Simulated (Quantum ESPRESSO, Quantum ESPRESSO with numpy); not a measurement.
# Carriers in Cd2SeS (invented, CuAu-ordered zincblende type), part 6 of 7

How do electrons and holes move in Cd2SeS (invented, CuAu-ordered zincblende type)? Find the band edges, their curvature and the transport coefficients against doping.

Quantum ESPRESSO 7.5; DFT PBE, scalar-relativistic, plane waves, GBRV ultrasoft pseudopotentials.

So far, gap on the ground-state mesh (eV): step 2 (a first look on a coarse mesh) 0.798; step 3 (relaxing the structure) 0.684. The relaxed cell has a = 4.284, c = 6.058 Å (conventional setting).

### 7. Effective masses

The curvature is taken from levels at small steps around each extremum, in 13 directions and at two step lengths.

The input, bands.in:

```
&CONTROL
  verbosity = 'high'
  calculation = 'bands'
  prefix      = 'x'
  outdir      = './tmp'
  pseudo_dir  = './pseudo'
/
&SYSTEM
  nbnd = 28
  ibrav       = 0
  nat         = 4
  ntyp        = 3
  ecutwfc     = 40.0
  ecutrho     = 240.0
  occupations = 'fixed'
/
&ELECTRONS
  diago_full_acc = .true.
  diago_thr_init = 1.0d-9
  conv_thr         = 1.0d-12
  mixing_beta      = 0.7
  electron_maxstep = 100
/
ATOMIC_SPECIES
 S      32.0600  S.upf
 Se     78.9710  Se.upf
 Cd    112.4140  Cd.upf
CELL_PARAMETERS angstrom
     4.284436359    0.000000000    0.000000000
     0.000000000    4.284436359    0.000000000
     0.000000000    0.000000000    6.058352114
ATOMIC_POSITIONS crystal
 S      0.000000000   0.000000000   0.000000000
 Se     0.500000000   0.500000000   0.500000000
 Cd     0.000000000   0.500000000   0.238028910
 Cd     0.500000000   0.000000000   0.761971090
K_POINTS crystal
 159
   0.000000000  0.000000000  0.000000000 1
   0.005455114  0.000000000  0.000000000 1
   0.000000000  0.005455114  0.000000000 1
   0.000000000  0.000000000  0.007713733 1
   0.003857348  0.003857348  0.000000000 1
   0.003857348 -0.003857348  0.000000000 1
   0.003857348  0.000000000  0.005454433 1
   0.003857348  0.000000000 -0.005454433 1
      [... 151 more points cut here ...]
```

Started as:

```sh
OMP_NUM_THREADS=1 mpirun -n 4 pw.x -nk 4 -in bands.in > bands.out
```

What it wrote:

```text
[banner, memory and clock lines left out]
Program PWSCF v.7.5

     Atomic positions and unit cell read from directory:
     ./tmp/x.save/

     Message from routine setup:
     using ibrav=0 with symmetry is DISCOURAGED, use correct ibrav instead

     G-vector sticks info

     bravais-lattice index     =            0
     lattice parameter (alat)  =       8.0964  a.u.
     unit-cell volume          =     750.4789 (a.u.)^3
     number of atoms/cell      =            4
     number of atomic types    =            3
     number of electrons       =        36.00
     number of Kohn-Sham states=           28
     kinetic-energy cutoff     =      40.0000  Ry
     charge density cutoff     =     240.0000  Ry
     Exchange-correlation= SLA  PW   PBE  PBE
                           (   1   4   3   4   0   0   0)

     celldm(1)=   8.096411  celldm(2)=   0.000000  celldm(3)=   0.000000
     celldm(4)=   0.000000  celldm(5)=   0.000000  celldm(6)=   0.000000

     crystal axes: (cart. coord. in units of alat)
               a(1) = (   1.000000   0.000000   0.000000 )
               a(2) = (   0.000000   1.000000   0.000000 )
               a(3) = (   0.000000   0.000000   1.414037 )

     reciprocal axes: (cart. coord. in units 2 pi/alat)
               b(1) = (  1.000000  0.000000  0.000000 )
               b(2) = (  0.000000  1.000000  0.000000 )
               b(3) = (  0.000000  0.000000  0.707195 )

     PseudoPot. # 1 for S  read from file:
     ./pseudo/S.upf
     Pseudo is Ultrasoft + core correction, Zval =  6.0
     Using radial grid of  907 points,  6 beta functions with:
                l(1) =   0
                l(2) =   0
                l(3) =   1
                l(4) =   1
                l(5) =   2
                l(6) =   2
     Q(r) pseudized with  8 coefficients,  rinner =    1.300   1.300   1.300
                                                       1.300   1.300

     PseudoPot. # 2 for Se read from file:
     ./pseudo/Se.upf
     Pseudo is Ultrasoft + core correction, Zval =  6.0
     Using radial grid of  877 points,  6 beta functions with:
                l(1) =   0
                l(2) =   0
                l(3) =   1
                l(4) =   1
                l(5) =   2
                l(6) =   2
     Q(r) pseudized with  8 coefficients,  rinner =    1.300   1.300   1.300
                                                       1.300   1.300

     PseudoPot. # 3 for Cd read from file:
     ./pseudo/Cd.upf
     Pseudo is Ultrasoft + core correction, Zval = 12.0
     Using radial grid of  889 points,  6 beta functions with:
                l(1) =   0
                l(2) =   0
                l(3) =   1
                l(4) =   1
                l(5) =   2
                l(6) =   2
     Q(r) pseudized with  6 coefficients,  rinner =    1.000   1.000   1.000
                                                       1.000   1.000

     atomic species   valence    mass     pseudopotential
     S                 6.00    32.06000     S ( 1.00)
     Se                6.00    78.97100     Se( 1.00)
     Cd               12.00   112.41400     Cd( 1.00)

      8 Sym. Ops. (no inversion) found

   Cartesian axes

     site n.     atom                  positions (alat units)
         1        S      tau(   1) = (   0.0000000   0.0000000   0.0000000  )
         2        Se     tau(   2) = (   0.5000000   0.5000000   0.7070186  )
         3        Cd     tau(   3) = (   0.0000000   0.5000000   0.3365817  )
         4        Cd     tau(   4) = (   0.5000000   0.0000000   1.0774554  )

   Crystallographic axes

     site n.     atom                  positions (cryst. coord.)
         1        S      tau(   1) = (  0.0000000  0.0000000  0.0000000  )
         2        Se     tau(   2) = (  0.5000000  0.5000000  0.5000000  )
         3        Cd     tau(   3) = (  0.0000000  0.5000000  0.2380289  )
         4        Cd     tau(   4) = (  0.5000000  0.0000000  0.7619711  )

     number of k points=   159
                       cart. coord. in units 2pi/alat
        k(    1) = (   0.0000000   0.0000000   0.0000000), wk =   0.0125786
        k(    2) = (   0.0054551   0.0000000   0.0000000), wk =   0.0125786
        k(    3) = (   0.0000000   0.0054551   0.0000000), wk =   0.0125786
        k(    4) = (   0.0000000   0.0000000   0.0054551), wk =   0.0125786
        k(    5) = (   0.0038573   0.0038573   0.0000000), wk =   0.0125786
        k(    6) = (   0.0038573  -0.0038573   0.0000000), wk =   0.0125786
        [...]

                       cryst. coord.
        k(    1) = (   0.0000000   0.0000000   0.0000000), wk =   0.0125786
        k(    2) = (   0.0054551   0.0000000   0.0000000), wk =   0.0125786
        k(    3) = (   0.0000000   0.0054551   0.0000000), wk =   0.0125786
        k(    4) = (   0.0000000   0.0000000   0.0077137), wk =   0.0125786
        k(    5) = (   0.0038573   0.0038573   0.0000000), wk =   0.0125786
        k(    6) = (   0.0038573  -0.0038573   0.0000000), wk =   0.0125786
        [...]

     Dense  grid:    47029 G-vectors     FFT dimensions: (  40,  40,  60)

     Smooth grid:    25739 G-vectors     FFT dimensions: (  36,  36,  48)

     Dynamical RAM for                 wfc:       1.37 MB

     Dynamical RAM for     wfc (w. buffer):       1.37 MB

     Dynamical RAM for           str. fact:       2.15 MB

     Dynamical RAM for           local pot:       0.00 MB

     Dynamical RAM for          nlocal pot:       3.52 MB

     Dynamical RAM for                qrad:       3.73 MB

     Dynamical RAM for          rho,v,vnew:       4.35 MB

     Dynamical RAM for           G-vectors:       2.89 MB

     Dynamical RAM for          h,s,v(r/c):       0.14 MB

     Dynamical RAM for          <psi|beta>:       0.03 MB

     Dynamical RAM for                 psi:       2.74 MB

     Dynamical RAM for                hpsi:       2.74 MB

     Dynamical RAM for                spsi:       2.74 MB

     Dynamical RAM for      wfcinit/wfcrot:       2.76 MB

     Dynamical RAM for           addusdens:      34.26 MB

     Check: negative core charge=   -0.000001

     The potential is recalculated from file :
     ./tmp/x.save/charge-density

     negative rho (up, down):  4.399E-02 0.000E+00
     Starting wfcs are   26 randomized atomic wfcs +    2 random wfcs

     Band Structure Calculation
     Davidson diagonalization with overlap

     Computing kpt #:     1  of    40 on this pool

     Computing kpt #:     2  of    40 on this pool

     Computing kpt #:     3  of    40 on this pool

     Computing kpt #:     4  of    40 on this pool

     Computing kpt #:     5  of    40 on this pool

     Computing kpt #:     6  of    40 on this pool

     Computing kpt #:     7  of    40 on this pool

     Computing kpt #:     8  of    40 on this pool

     Computing kpt #:     9  of    40 on this pool

     Computing kpt #:    10  of    40 on this pool

     Computing kpt #:    11  of    40 on this pool

     Computing kpt #:    12  of    40 on this pool

     Computing kpt #:    13  of    40 on this pool

     Computing kpt #:    14  of    40 on this pool

     Computing kpt #:    15  of    40 on this pool

     Computing kpt #:    16  of    40 on this pool

[...]
Computing kpt #:    33  of    40 on this pool

     Computing kpt #:    34  of    40 on this pool

     Computing kpt #:    35  of    40 on this pool

     Computing kpt #:    36  of    40 on this pool

     Computing kpt #:    37  of    40 on this pool

     Computing kpt #:    38  of    40 on this pool

     Computing kpt #:    39  of    40 on this pool

     Computing kpt #:    40  of    40 on this pool

     ethr =  1.00E-09,  avg # of iterations = 40.2

     End of band structure calculation

          k = 0.0000 0.0000 0.0000 (  3227 PWs)   bands (ev):

    -7.3580  -6.8794  -2.7985  -2.7985  -2.7961  -2.6133  -2.5344  -2.5344
    -2.4331  -2.4323  -2.3675  -2.0698   1.0501   3.1116   3.1116   4.8514
     4.8978   4.8978   5.5820   8.2950   8.8284  11.0774  11.0774  11.0833
    13.7883  14.9845  14.9845  15.1386

          k = 0.0055 0.0000 0.0000 (  3227 PWs)   bands (ev):

    -7.3580  -6.8794  -2.7985  -2.7985  -2.7961  -2.6133  -2.5344  -2.5344
    -2.4330  -2.4323  -2.3675  -2.0697   1.0501   3.1110   3.1117   4.8511
     4.8945   4.8977   5.5852   8.2958   8.8289  11.0768  11.0776  11.0837
    13.7878  14.9829  14.9835  15.1399

          k = 0.0000 0.0055 0.0000 (  3227 PWs)   bands (ev):

    -7.3580  -6.8794  -2.7985  -2.7985  -2.7961  -2.6133  -2.5344  -2.5344
    -2.4330  -2.4323  -2.3675  -2.0697   1.0501   3.1110   3.1117   4.8511
     4.8945   4.8977   5.5852   8.2958   8.8289  11.0768  11.0776  11.0837
    13.7878  14.9829  14.9835  15.1399

          k = 0.0000 0.0000 0.0055 (  3227 PWs)   bands (ev):

    -7.3580  -6.8795  -2.7985  -2.7985  -2.7961  -2.6133  -2.5344  -2.5344
    -2.4331  -2.4323  -2.3675  -2.0700   1.0505   3.1118   3.1118   4.8485
     4.8975   4.8975   5.5851   8.2953   8.8285  11.0779  11.0779  11.0824
    13.7875  14.9832  14.9832  15.1399

     [... levels at further points cut ...]
          k = 0.0315-0.5315-0.3851 (  3193 PWs)   bands (ev):

    -7.0272  -6.9605  -2.7182  -2.7119  -2.6913  -2.6904  -2.4122  -2.4079
    -2.4042  -2.4022  -2.1807  -2.1015   0.6644   0.8708   3.8744   4.0917
     4.1764   4.4063   7.4239   7.6296  11.3600  11.4599  11.6187  11.6553
    11.8988  12.4553  15.1358  15.3606

     XML data file, pseudopotentials, collected wavefunctions
```

The job ended after 98 s (4 MPI ranks of Arm Neoverse N1, shared host; peak memory 0.09 GiB).

This step gave:

| Item | Value |
| --- | --- |
| gap | 0.6842 eV |
| least direct gap at the extrema | 0.6842 eV |

Principal masses from central differences at 0.008 and 0.03 1/Å; none where several bands meet, where no mass tensor could be fitted or where the gap at the point is too small for a parabola; 0.04 and 0.08 1/Å away from Γ, extrapolated to zero step, since the plane-wave count jumps with k. Band extrema:

| band | point | k1 | k2 | k3 | valleys in the zone | degeneracy | E - E_VBM (eV) | direct gap there (eV) | m1 (m_e) | m2 (m_e) | m3 (m_e) | DOS mass of one valley (m_e) | conductivity mass (m_e) | non-parabolicity (1/eV) |
| --- | --- | --- | --- | --- | --- | --- | --- | --- | --- | --- | --- | --- | --- | --- |
| conduction | Γ | 0 | 0 | 0 | 1 | 1 | 0.6842 | 0.6842 | 0.0774 | 0.0774 | 0.0802 | 0.0783 | 0.0783 | 1.4 |
| valence | Γ | 0 | 0 | 0 | 1 | 2 | 0 | 0.6842 | - | - | - | - | - | - |
| valence | R | 0 | -0.5 | 0.5 | 2 | 1 | -0.4557 | 2.919 | 0.227 | 2.98 | 18 | 2.3 | 0.627 | - |

Cartesian directions of the cell. Directional masses, by row:

| band | point | branch from the edge | offset from the edge (eV) | m along 100 (m_e) | m along 010 (m_e) | m along 001 (m_e) | m along 110 (m_e) | m along 101 (m_e) | m along 011 (m_e) | m along 111 (m_e) |
| --- | --- | --- | --- | --- | --- | --- | --- | --- | --- | --- |
| conduction | Γ | 1 | 0 | 0.0774 | 0.0774 | 0.0802 | 0.0774 | 0.0788 | 0.0788 | 0.0783 |
| valence | Γ | 1 | 0 | 3.64 | 3.64 | 0.796 | 0.75 | 1.31 | 1.31 | 0.764 |
| valence | Γ | 2 | 0 | 0.0741 | 0.0741 | 0.796 | 0.0804 | 0.14 | 0.14 | 0.117 |
| valence | Γ | 3 | 0.0463 | 0.769 | 0.769 | 0.0836 | 0.77 | 0.146 | 0.146 | 0.198 |
| valence | R | 1 | 0 | 0.227 | 2.99 | 17 | 0.422 | 0.449 | 5.09 | 0.628 |

The band alignment (eV, zero at the valence-band maximum):

|  | energy (eV) |
| --- | --- |
| conduction Γ | 0.68 |
| valence Γ | 0.00 |
| valence Γ | 0.00 |
| valence Γ | -0.05 |
| valence R | -0.46 |

The refined gap is 0.684 eV, within a few meV of the value on the ground-state mesh.

### 8. Boltzmann transport at constant relaxation time

The bands are interpolated by star functions and summed on a fine mesh. With rigid bands and one relaxation time τ, the Seebeck coefficient is free of τ and the conductivities scale with it.

This step: DFT PBE, scalar-relativistic, plane waves, GBRV ultrasoft pseudopotentials (Quantum ESPRESSO with numpy post-processing).

This step gave:

| Item | Value |
| --- | --- |
| hole density-of-states mass at 300 K | 1.79 m_e, all valleys |
| electron density-of-states mass at 300 K | 0.0901 m_e, all valleys; rough where light |
| gap used | 0.6842 eV |

[end of part 6 of 7]

[Launcher and loader lines and one remark on files are left out of these logs.]

[Logs are printed without paths, hosts, clocks, repeated set-up lines and the standing remarks that a program may print on its own settings, such as how far it seeks lower states.]

[Hosts, paths, dates, database ids (printed as entryN), source tags and the programs' standing remarks are cut or masked in the printed files.]
